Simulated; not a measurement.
# Calculated records

```xyz
10
Lattice="4.050 0.000 0.000 0.000 4.050 0.000 0.000 0.000 25.100" Properties=species:S:1:pos:R:3 subject="Simulated STM of V monolayer on Al(100), started antiferromagnetic" method="plane-wave DFT, PBE, built-in PAW; Tersoff-Hamann images (and 4 further levels or steps)" program="unnamed code" settings_of_one_run="cutoff 420 eV, 16×16×1 k-mesh, smearing width 0.05 eV, collinear spin, surface V monolayer on Al(100), started antiferromagnetic, biases (-0.2, -0.7, -1.5, 0.2, 0.7, 1.5) V, heights (3, 4.5) Å, starting moments 0 0 0 0 0 0 0 0 3 -3 μB" cost="6 runs, 11 min in all on 4 threads of Arm Neoverse V1, shared host (the runs of this entry)" notes="The run is spin-polarised, with a total moment of 0.00 μB a cell (absolute 4.66). The program’s warnings: xc potential rough in thin density. The in-plane cell was held at the value typed in, not relaxed." work_function="4.60 eV" filled_states_sample_bias_minus_0p2_v_setpoint_the_mean_density_at_3_a="corrugation 0.049 Å, highest over V" filled_states_sample_bias_minus_0p2_v_setpoint_the_mean_density_at_4p5_a="corrugation 0.0018 Å, too flat to name a site" filled_states_sample_bias_minus_0p7_v_setpoint_the_mean_density_at_3_a="corrugation 0.0092 Å, too flat to name a site" filled_states_sample_bias_minus_0p7_v_setpoint_the_mean_density_at_4p5_a="corrugation 0.0082 Å, too flat to name a site" filled_states_sample_bias_minus_1p5_v_setpoint_the_mean_density_at_3_a="corrugation 0.017 Å, highest over Al" filled_states_sample_bias_minus_1p5_v_setpoint_the_mean_density_at_4p5_a="corrugation 0.013 Å, highest over Al" empty_states_sample_bias_plus_0p2_v_setpoint_the_mean_density_at_3_a="corrugation 0.0022 Å, too flat to name a site" empty_states_sample_bias_plus_0p2_v_setpoint_the_mean_density_at_4p5_a="corrugation 0.0094 Å, too flat to name a site" empty_states_sample_bias_plus_0p7_v_setpoint_the_mean_density_at_3_a="corrugation 0.067 Å, highest over V" empty_states_sample_bias_plus_0p7_v_setpoint_the_mean_density_at_4p5_a="corrugation 0.012 Å, highest over V" empty_states_sample_bias_plus_1p5_v_setpoint_the_mean_density_at_3_a="corrugation 0.14 Å, highest over V" empty_states_sample_bias_plus_1p5_v_setpoint_the_mean_density_at_4p5_a="corrugation 0.035 Å, highest over V"
Al    0.000    0.000    8.500
Al    2.025    2.025    8.500
Al    0.000    2.025   10.525
Al    2.025    0.000   10.525
Al    0.000    0.000   12.618
Al    2.025    2.025   12.618
Al    0.000    2.025   14.730
Al    2.025    0.000   14.730
V     0.000    0.000   16.531
V     2.025    2.025   16.531
```

[Logs are printed without paths, hosts, clocks, repeated set-up lines and the standing remarks that a program may print on its own settings, such as how far it seeks lower states.]

[Hosts, paths, dates, database ids (printed as entryN), source tags and the programs' standing remarks are cut or masked in the printed files.]
